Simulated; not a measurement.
## The 1T-NiCl2 monolayer under a gate

Wanted: Fermi level and gate voltage of the 1T-NiCl2 monolayer as it is charged.

Program: an electronic-structure code. Level of theory: plane-wave DFT, PBE-D3(BJ), built-in PAW. Results are calculated unless marked as measured.

## (1) The starting structure

The cell holds 3 atoms: 2 Cl and 1 Ni. Cell: a = 3.500 Å, b = 3.500 Å, c = 34.629 Å, α = 90.0°, β = 90.0°, γ = 120.0°. Vacuum lies along c.

## (2) Relaxation

The starting cell is a guess, so the in-plane lattice and the atoms are relaxed first, with the slab cut off from its images along the normal.

File input.yaml:

```yaml
crystal:
  lattice:
    - [3.5, 0.0, 0.0]
    - [-1.75, 3.0310889132, 0.0]
    - [0.0, 0.0, 34.6288692311]
  atoms:
    - { symbol: Cl, position: [0.6666666667, 0.3333333333, 0.4735932869] }
    - { symbol: Ni, position: [0.0, 0.0, 0.5], spin: 2.0 }
    - { symbol: Cl, position: [0.3333333333, 0.6666666667, 0.5264067131] }
  periodic: [true, true, false]
magnetization:
  spin_polarized: true
kpoints:
  mp_grid: { grid: [12, 12, 1] }
hamiltonian:
  xc: pbe
  dispersion: d3bj
scf:
  occupations: { method: fermi_dirac, width: 0.05 }
  convergence: { dr2_threshold: 1.0e-09 }
relax:
  f_tol: 0.004
  max_steps: 90
  cell: {}
output:
  write_potential: true
  write_density: true
  volumetric_format: npy
```

Run with:

```
> dft run input.yaml --threads 4 --pin off --max-ram 6144MiB --backend cpu --events-out ev --progress --plain --runs-dir out
```

Numbers of over 12 decimals in the logs are rounded to 6 here.

What it wrote:

```text
Warning: relax.cell: scf.convergence.dr2_threshold = 1e-9 eV is looser than the 2.14404942963e-10 eV advised for a relaxation that steers and ends on the stress (1e-10 eV for each atom of the cell: 3, times the square of relax.cell.stress_2d_tol = 0.05 N/m over 11.8 Å (the atoms' height at the walk's start and 5 Å past either face), 4.227e-2 GPa, over a crystal's default 0.05). What an SCF threshold leaves in a stress goes as its square root, and in the free energy as the threshold itself, and one threshold admits the most on a small cell: [figures from the program's tests cut] Set scf.convergence.dr2_threshold to 2.14404942963e-10 eV or tighter. [rest of the remark cut]
Engine: dft, aarch64-unknown-linux-gnu
Pseudopotentials: kind: paw
Pseudopotential: Cl, paw, valence charge 7, recommended cutoff 420 eV (normal), Cl.paw
Pseudopotential: Ni, paw, valence charge 18, recommended cutoff 420 eV (normal), Ni.paw
Functional definition: PBE
  parameter kappa = 0.804
  parameter beta = 0.066725
  exchange = pbe_x(kappa = kappa, mu = beta*pi^2/3)
  correlation = pbe_c(beta = beta)
Crystal: 3 atoms, lattice volume = 367.371 Å³
Basis set: ecut = 420 eV, 7153 PW (Γ), exchange–correlation on 48×48×480 points (8 copies of the dense FFT grid, shifted against one another)
Bands: 21, of which v1, the nominal top of the filled ones, is band 16 counted from 1 (15 counted from 0)
Symmetry: 12 space group operations
Space group: P-3m1 (ITA 164), of the structure as read, at distance tolerance 7.2e-5 Å
Magnetic group: BNS 164.85 (UNI 1315), of the structure as read, at distance tolerance 7.2e-5 Å
k-points: 19 of 144
Non-local potential: Cl, projectors of the file, l = 0: 2, l = 1: 2, l = 2: 2
Non-local potential: Ni, projectors of the file, l = 0: 3, l = 1: 2, l = 2: 3, l = 3: 1
PAW form: soft (Blöchl's): semilocal exchange-correlation on the pseudo side does not see the compensation charge
PAW one-centre angular grid: Cl, 110 points (default); XC on 64 Gauss nodes
PAW one-centre angular grid: Ni, 590 points (default); XC on 64 Gauss nodes
Initial density: superposition of atomic densities (neutral atoms: chi_scale 0, normalization atom)
Starting moments: Σ|m| = 2 μB on 1 of 3 sites
Initial wavefunctions: pseudopotential atomic-orbital guess
Functional: x = pbe(κ = 0.804, μ = 0.219515), c = pbe(β = 0.066725)
iter 1 solved again at ethr=1.83e-3 eV; its pass at ethr=3.10e-3 eV (dr2=5.85e-1 eV) is discarded
SCF iter   1: F=—  HF=-7998.110691 eV  |F-HF|=—  |Δ(HF+E_count)|=         —  Δρ=1.85e-2 (↑8.45e-3 ↓1.85e-2)  dr2=5.77e-1  dr2_m=3.48e-1  M=2.000 μB ∫|m|=2.027 μB  β_m=0.30  ethr=1.83e-3  ⟨swp⟩=1.1  Hψ=7943  notcnv=0
Mixer restart at iter 1: flushing history
preconditioner: auto → Resta (q_TF=auto, 1.816 Å⁻¹)  ε∞=1.7  [insulator: Δε(μ)=0.776 eV  Ē_g=11.394 eV  σ=0.050 eV  W_gap=1.00  n_scr=20 (ndim 8)  ℏωp=9.5 eV  f_vac=0.837  D(μ)=0.00/eV (n_scr^D=0)  ε∞_Penn≈1.7  vacuum switching on, ρ_ref=9.4e-3 e/Å³]
spin=Collinear: Resta preconditioning applied to the charge; magnetization (m = ρ↑ − ρ↓) channel mixes plain (no charge-response kernel on spin).
SCF iter   2: F=—  HF=-7998.457034 eV  |F-HF|=—  |Δ(HF+E_count)|=   3.46e-1  Δρ=1.44e-2 (↑5.50e-3 ↓1.44e-2)  dr2=2.74e-1  dr2_m=2.18e-1  M=2.000 μB ∫|m|=2.028 μB  β_m=0.61  ethr=1.80e-3  ⟨swp⟩=3.0  Hψ=1158  notcnv=0
SCF iter   3: F=—  HF=-7999.660699 eV  |F-HF|=—  |Δ(HF+E_count)|=         —  Δρ=8.14e-3 (↑8.14e-3 ↓3.87e-3)  dr2=2.21e-1  dr2_m=3.49e-2  M=2.000 μB ∫|m|=2.043 μB  β_m=0.61  ethr=8.57e-4  ⟨swp⟩=5.5  Hψ=2541  notcnv=0  defer=1
SCF iter   4: F=—  HF=-7999.735721 eV  |F-HF|=—  |Δ(HF+E_count)|=   7.50e-2  Δρ=1.12e-2 (↑4.39e-3 ↓1.12e-2)  dr2=6.01e-1  dr2_m=4.37e-2  M=1.999 μB ∫|m|=2.046 μB  β_m=0.47  ethr=6.91e-4  ⟨swp⟩=3.4  Hψ=2275  notcnv=0
SCF iter   5: F=—  HF=-7999.635961 eV  |F-HF|=—  |Δ(HF+E_count)|=   9.98e-2  Δρ=2.22e-3 (↑2.22e-3 ↓1.32e-3)  dr2=2.54e-3  dr2_m=9.78e-3  M=2.000 μB ∫|m|=2.049 μB  β_m=0.59  ethr=6.91e-4  ⟨swp⟩=3.8  Hψ=2007  notcnv=0
SCF iter   6: F=—  HF=-7999.646300 eV  |F-HF|=—  |Δ(HF+E_count)|=   1.03e-2  Δρ=6.78e-4 (↑2.39e-4 ↓6.78e-4)  dr2=7.03e-4  dr2_m=6.25e-4  M=1.999 μB ∫|m|=2.054 μB  β_m=0.66  ethr=7.93e-6  ⟨swp⟩=3.5  Hψ=2304  notcnv=0
SCF iter   7: F=—  HF=-7999.646524 eV  |F-HF|=—  |Δ(HF+E_count)|=   2.25e-4  Δρ=1.43e-4 (↑1.43e-4 ↓1.00e-4)  dr2=1.19e-4  dr2_m=4.51e-6  M=1.999 μB ∫|m|=2.055 μB  β_m=0.76  ethr=2.20e-6  ⟨swp⟩=3.6  Hψ=1710  notcnv=0
SCF iter   8: F=—  HF=-7999.646503 eV  |F-HF|=—  |Δ(HF+E_count)|=   2.16e-5  Δρ=1.70e-5 (↑1.10e-5 ↓1.70e-5)  dr2=1.33e-6  dr2_m=4.70e-7  M=1.999 μB ∫|m|=2.055 μB  β_m=0.73  ethr=3.72e-7  ⟨swp⟩=3.1  Hψ=1497  notcnv=0
SCF iter   9: F=—  HF=-7999.646503 eV  |F-HF|=—  |Δ(HF+E_count)|=   5.33e-7  Δρ=4.69e-6 (↑3.53e-6 ↓4.69e-6)  dr2=7.63e-8  dr2_m=4.50e-8  M=1.999 μB ∫|m|=2.055 μB  β_m=0.71  ethr=4.14e-9  ⟨swp⟩=3.4  Hψ=1907  notcnv=0
SCF iter  10: F=—  HF=-7999.646503 eV  |F-HF|=—  |Δ(HF+E_count)|=   3.17e-8  Δρ=1.42e-6 (↑6.62e-7 ↓1.42e-6)  dr2=9.01e-9  dr2_m=1.65e-9  M=1.999 μB ∫|m|=2.055 μB  β_m=0.85  ethr=2.38e-10  ⟨swp⟩=3.1  Hψ=1638  notcnv=0
SCF iter  11: F=—  HF=-7999.646503 eV  |F-HF|=—  |Δ(HF+E_count)|=   1.16e-8  Δρ=5.62e-7 (↑1.14e-7 ↓5.62e-7)  dr2=7.96e-10  dr2_m=2.81e-10  M=1.999 μB ∫|m|=2.055 μB  β_m=0.85  ethr=2.81e-11  ⟨swp⟩=2.9  Hψ=1560  notcnv=0
SCF iter  12: F=-7999.646503 eV  HF=-7999.646503 eV  |F-HF|=5.18e-11  |Δ(HF+E_count)|=  7.03e-10  Δρ=1.03e-7 (↑3.75e-8 ↓1.03e-7)  dr2=4.96e-11  dr2_m=9.60e-12  M=1.999 μB ∫|m|=2.055 μB  ethr=2.49e-12  ⟨swp⟩=7.7  Hψ=6016  notcnv=0
SCF 1 converged in 12 iterations: F = -7999.646503 eV  dr2 = 4.96e-11
  greatest PAW one-centre occupation: 1.002 electrons in one spin orbital (limit 2), on the Ni atom at site 1 (counted from 0), in its partial waves of l = 1
relax step   1: F+E_penalty+E_count = -7999.64650337 eV  Δ(F+E_penalty+E_count) = +0.000e0 eV  max|allowed force component| = 4.395e0 eV/Å  Δτ_max = 0.0000 Å  P = +11.065 N/m  Ω = 367.371 Å³  fix = [c, alpha, beta]  reactions: c +0.000 N/m  (12 SCF iters, accepted)
Crystal: 3 atoms, lattice volume = 366.607 Å³
Basis set: ecut = 420 eV, 7141 PW (Γ), exchange–correlation on 48×48×480 points (8 copies of the dense FFT grid, shifted against one another)
Initial density: handed on by an earlier stage of this run
Starting moments: Σ|m| = 2 μB on 1 of 3 sites; this step starts from the density that it was given
Initial wavefunctions: those handed on with the density
iter 1 solved again at ethr=1.40e-4 eV; its pass at ethr=3.10e-3 eV (dr2=4.47e-2 eV) is discarded
[...]
relax step   5: F+E_penalty+E_count = -8001.17154170 eV  Δ(F+E_penalty+E_count) = -5.921e-4 eV  max|allowed force component| = 5.983e-3 eV/Å  Δτ_max = 0.0051 Å  P = +0.116 N/m  Ω = 356.713 Å³  energy of the carried Pulay correction = +2.933e-4 eV  fix = [c, alpha, beta]  reactions: c +0.000 N/m  (8 SCF iters, accepted)
[...]
relax step   6: F+E_penalty+E_count = -8001.17161342 eV  Δ(F+E_penalty+E_count) = -7.172e-5 eV  max|allowed force component| = 3.303e-3 eV/Å  Δτ_max = 0.0002 Å  P = +0.028 N/m  Ω = 357.423 Å³  energy of the carried Pulay correction = +2.735e-4 eV  fix = [c, alpha, beta]  reactions: c +0.000 N/m  (8 SCF iters, accepted)
Initial wavefunctions: pseudopotential atomic-orbital guess (no wavefunctions were taken with the density)
iter 1 solved again at ethr=2.00e-6 eV; its pass at ethr=3.10e-3 eV (dr2=6.41e-4 eV) is discarded
SCF iter   1: F=—  HF=-8001.171362 eV  |F-HF|=—  |Δ(HF+E_count)|=         —  Δρ=1.94e-5 (↑6.09e-6 ↓1.94e-5)  dr2=1.72e-6  dr2_m=2.07e-7  M=2.000 μB ∫|m|=2.072 μB  β_m=0.65  ethr=2.00e-6  ⟨swp⟩=4.5  Hψ=9551  notcnv=0
eigensolver tolerance schedule: the retry pair's looser diagonalisation over-reported the residual by 372.54 of it (diagonalisation noise at 0.32 of the residual, at the tolerance the schedule requests for it); recorded, not acted on — ethr = c·dr2/N_el stays at c = 1.0e-1
preconditioner: auto → Resta (q_TF=auto, 1.825 Å⁻¹)  ε∞=1.8  [insulator: Δε(μ)=1.185 eV  Ē_g=10.734 eV  σ=0.050 eV  W_gap=1.00  n_scr=20 (ndim 8)  ℏωp=9.6 eV  f_vac=0.820  D(μ)=0.00/eV (n_scr^D=0)  ε∞_Penn≈1.8  vacuum switching on, ρ_ref=8.4e-3 e/Å³]
spin=Collinear: Resta preconditioning applied to the charge; magnetization (m = ρ↑ − ρ↓) channel mixes plain (no charge-response kernel on spin).
SCF iter   2: F=—  HF=-8001.171324 eV  |F-HF|=—  |Δ(HF+E_count)|=   3.81e-5  Δρ=3.14e-6 (↑3.14e-6 ↓2.96e-6)  dr2=1.03e-7  dr2_m=5.44e-9  M=2.000 μB ∫|m|=2.072 μB  β_m=0.54  ethr=5.36e-9  ⟨swp⟩=3.7  Hψ=1996  notcnv=0
SCF iter   3: F=—  HF=-8001.171324 eV  |F-HF|=—  |Δ(HF+E_count)|=   5.34e-7  Δρ=4.71e-6 (↑4.71e-6 ↓2.22e-6)  dr2=6.17e-8  dr2_m=1.01e-8  M=2.000 μB ∫|m|=2.072 μB  β_m=0.50  ethr=3.23e-10  ⟨swp⟩=3.0  Hψ=1669  notcnv=0
SCF iter   4: F=—  HF=-8001.171324 eV  |F-HF|=—  |Δ(HF+E_count)|=   6.96e-8  Δρ=4.34e-6 (↑7.24e-7 ↓4.34e-6)  dr2=5.97e-8  dr2_m=1.88e-8  M=2.000 μB ∫|m|=2.072 μB  β_m=0.50  ethr=1.93e-10  ⟨swp⟩=2.4  Hψ=1460  notcnv=0
SCF iter   5: F=—  HF=-8001.171324 eV  |F-HF|=—  |Δ(HF+E_count)|=   2.02e-7  Δρ=2.32e-6 (↑1.83e-6 ↓2.32e-6)  dr2=6.02e-9  dr2_m=1.26e-8  M=2.000 μB ∫|m|=2.072 μB  β_m=0.75  ethr=1.87e-10  ⟨swp⟩=3.2  Hψ=1625  notcnv=0
SCF iter   6: F=—  HF=-8001.171325 eV  |F-HF|=—  |Δ(HF+E_count)|=   1.04e-7  Δρ=1.09e-6 (↑4.57e-7 ↓1.09e-6)  dr2=1.14e-8  dr2_m=5.08e-10  M=2.000 μB ∫|m|=2.072 μB  β_m=0.72  ethr=1.88e-11  ⟨swp⟩=3.6  Hψ=1953  notcnv=0
SCF iter   7: F=—  HF=-8001.171325 eV  |F-HF|=—  |Δ(HF+E_count)|=   2.53e-8  Δρ=5.74e-7 (↑1.36e-7 ↓5.74e-7)  dr2=1.74e-9  dr2_m=1.92e-10  M=2.000 μB ∫|m|=2.072 μB  β_m=0.74  ethr=1.88e-11  ⟨swp⟩=2.9  Hψ=1466  notcnv=0
SCF iter   8: F=—  HF=-8001.171325 eV  |F-HF|=—  |Δ(HF+E_count)|=   4.86e-9  Δρ=4.27e-8 (↑2.41e-8 ↓4.27e-8)  dr2=6.09e-12  dr2_m=2.46e-12  M=2.000 μB ∫|m|=2.072 μB  β_m=0.87  ethr=5.43e-12  ⟨swp⟩=2.6  Hψ=1532  notcnv=0
SCF iter   9: F=-8001.171325 eV  HF=-8001.171325 eV  |F-HF|=7.28e-12  |Δ(HF+E_count)|=  5.44e-10  Δρ=3.07e-8 (↑4.25e-9 ↓3.07e-8)  dr2=3.57e-12  dr2_m=9.02e-13  M=2.000 μB ∫|m|=2.072 μB  ethr=1.00e-12  ⟨swp⟩=10.6  Hψ=5893  notcnv=0
SCF 7 converged in 9 iterations: F = -8001.171325 eV  dr2 = 3.57e-12
relax step   7: F+E_penalty+E_count = -8001.17132455 eV  Δ(F+E_penalty+E_count) = +2.889e-4 eV  max|allowed force component| = 3.301e-3 eV/Å  Δτ_max = 0.0000 Å  P = +0.030 N/m  Ω = 357.423 Å³  fix = [c, alpha, beta]  reactions: c +0.000 N/m  stress off target by 3.03e-2 N/m on what of the cell is left free  SCF on the basis re-selected at this cell (its energy is not comparable with the rows above)  (9 SCF iters)
basis re-selected at this cell: Δ(F+E_penalty+E_count) = +2.889e-4 eV, ΔP = +0.002 N/m vs the last step (what re-selecting the basis moved, of the pressure what is left beyond the Pulay correction that the steps carried, after the strain that the cell walked since its last selection, with what the two solves' SCF thresholds leave and, on support functions, any second-order correction that the steps lacked; it is no m [...]
WARN: The output density's exchange-correlation potential varies sharply where the density is thin. Do not read a vacuum level from v_tot or v_xc, or from such a field of the output density. On a cell that repeats whose density bears no net charge and no dipole along the vacuum's axis use v_es (v_loc + v_h of the components); under efield.dipole_correction with no amplitude use v_es + v_field, which holds any externa [...]
SCF converged after 9 iterations
Magnetization: 2.0000 μB (17.0000 up, 15.0000 down)
Absolute magnetization: 2.0708 μB (∫|ρ↑−ρ↓|, with the PAW one-centre terms)
Spin contamination: 0.0029 ħ² per cell (⟨S²⟩ above its minimum at these occupations)
Per-site moments (μB) at R_I (Å): [(0.210633, 0.985377), (1.474334, 0.985377), (0.210633, 0.985377)]
Free energy (F): -8001.171325 eV
Harris-Foulkes:  -8001.171325 eV  (|F-HF|=7.28e-12)
Internal energy: -8001.171324 eV  (E = F + TS)
E sigma→0 (E₀):  -8001.171324 eV
Entropy (-TS):   -0.000001 eV (-0.000 meV/atom)
Fermi energy:    -6.001867 eV
--- Per-component energies (eV) ---
  E_band       = -904.322841
  E_kinetic    = 599.275346
  E_local      = -72630.950975  (includes V_loc(G=0)·N_el)
  E_nonlocal   = 699.531631
  E_hartree    = 35651.126812
  E_xc         = -296.216675
  E_vxc        = -349.642641  (∫ρ·V_xc dr)
  E_paw        = -2952.067271  (= ΣΔE_a)
  E_vpaw       = -524.790255  (= ΣTr[D̂ρ^β])
  E_aug_tail   = 0.000686  (compensation charges beyond the density's cutoff)
  E_ewald      = 30928.676945
  E_disp       = -0.547822  (pairwise vdW)
  E_smearing   = -0.000001  (= −TS)
  E_closure    = -0.000000  (closes the sum)
  Σ components = -8001.171325   (vs F -8001.171325, Δ=0.00e0)
--- Forces (eV/Å), atoms counted from 1 ---
  atom   1  Cl    -0.00000000     0.00000000     0.00330143
  atom   2  Ni     0.00000000     0.00000000     0.00000000
  atom   3  Cl     0.00000000    -0.00000000    -0.00330143
  max |Σ_I F_I| component: 3.70e-17 eV/Å
--- 2D stress c σ (N/m, compression-positive) ---
        0.030275      -0.000000       0.000000
       -0.000000       0.030275       0.000000
        0.000000       0.000000       0.000000
  P = ½ c Tr σ = 0.0303 N/m
--- Band table (eV; the first three rows and the last of 38) ---
  k-point 0 ↑: bands = [... 12 lower, -8.1699, -8.1699, -7.9044, -6.5501, -6.5501, -1.6764, -0.5185, -0.1650, ... 1 higher]
  k-point 1 ↑: bands = [... 12 lower, -8.2354, -8.0041, -7.7630, -6.7472, -6.5996, -1.4232, -0.3614, 0.0969, ... 1 higher]
  k-point 2 ↑: bands = [... 12 lower, -8.2768, -7.8483, -7.6797, -7.1295, -6.7021, -0.8260, -0.0661, 0.3235, ... 1 higher]
  k-point 18 ↓: bands = [... 12 lower, -7.2997, -7.0131, -7.0131, -5.2081, -5.2081, 0.0856, 2.1892, 2.1892, ... 1 higher]
  the weakly bound empty levels are not read free of the cell's end (no_gap_told)
--- Relaxed structure (6 steps of the walk, 6 accepted, 1 SCFs on fresh bases) ---
  F+E_penalty+E_count = -8001.17132455 eV   max|allowed force component| = 3.301e-3 eV/Å   (the final SCF, on the basis selected at the relaxed cell)
  cell:  # Å, volume = 357.4232 Å³
    - [3.452287, 0.0, 0]
    - [-1.726144, 2.989768, 0]
    - [0, 0, 34.6288692311]
  atoms:
    - { symbol: Cl, position: [0.666667, 0.333333, 0.461978] }
    - { symbol: Ni, position: [0, 0, 0.500000] }
    - { symbol: Cl, position: [0.333333, 0.666667, 0.538022] }
```

The job ended after 30 s (4 threads of Arm Neoverse V2, shared host; peak memory 0.8 GiB).

Relaxation path:

```
step  energy less that of the first step (eV)  largest force component (eV/Å)  volume (Å³)
   1                                   0.0000                          4.3947       367.37
   2                                  -1.1895                          1.8496       366.61
   3                                  -1.5108                          0.3523       357.22
   4                                  -1.5244                          0.0598       355.98
   5                                  -1.5250                          0.0060       356.71
   6                                  -1.5251                          0.0033       357.42
  7*                                  -1.5248                          0.0033       357.42
```

Relaxation steps marked * repeat the geometry before them on a plane-wave basis chosen anew for their cell, so energy and pressure can jump there.

The run keeps the 12 symmetry operations that it works with, so distortions that break them were not tested.

```
cell as run  before  after  change
      a (Å)   3.500  3.452  -1.4 %
      b (Å)   3.500  3.452  -1.4 %
```

The atoms that moved most (Å, along periodic axes as changes of fractional coordinates times the final cell, across vacuum about the mean position):

```
atom     dx     dy      dz  length
 Cl1  0.000  0.000  -0.402   0.402
 Cl3  0.000  0.000   0.402   0.402
```

The relaxed structure:

```xyz
3
Lattice="3.4523 0.0000 0.0000 -1.7261 2.9898 0.0000 0.0000 0.0000 34.6289" Properties=species:S:1:pos:R:3
Cl    1.7261    0.9966   15.9978
Ni    0.0000    0.0000   17.3144
Cl    0.0000    1.9932   18.6311
```

This step gave:

| Quantity | Value |
| --- | --- |
| total moment | 2.000 μB |
| site moments | 0.2106, 1.474, 0.2106 μB |

Site moment by atom:

```
atom  site moment (μB)
 Cl1              0.21
 Ni2              1.47
 Cl3              0.21
```

The lattice constant a goes from 3.500 to 3.452 Å.

(Continued in part 2 of 3.)

[Logs are printed without paths, hosts, clocks, repeated set-up lines and the standing remarks that a program may print on its own settings, such as how far it seeks lower states.]

[Hosts, paths, dates, database ids (printed as entryN), source tags and the programs' standing remarks are cut or masked in the printed files.]

[Maps of the electrostatic potential energy from the program leave out the sawtooth potential of an applied field or a dipole correction, so their vacuum need not be flat; planar profiles and work functions include it.]
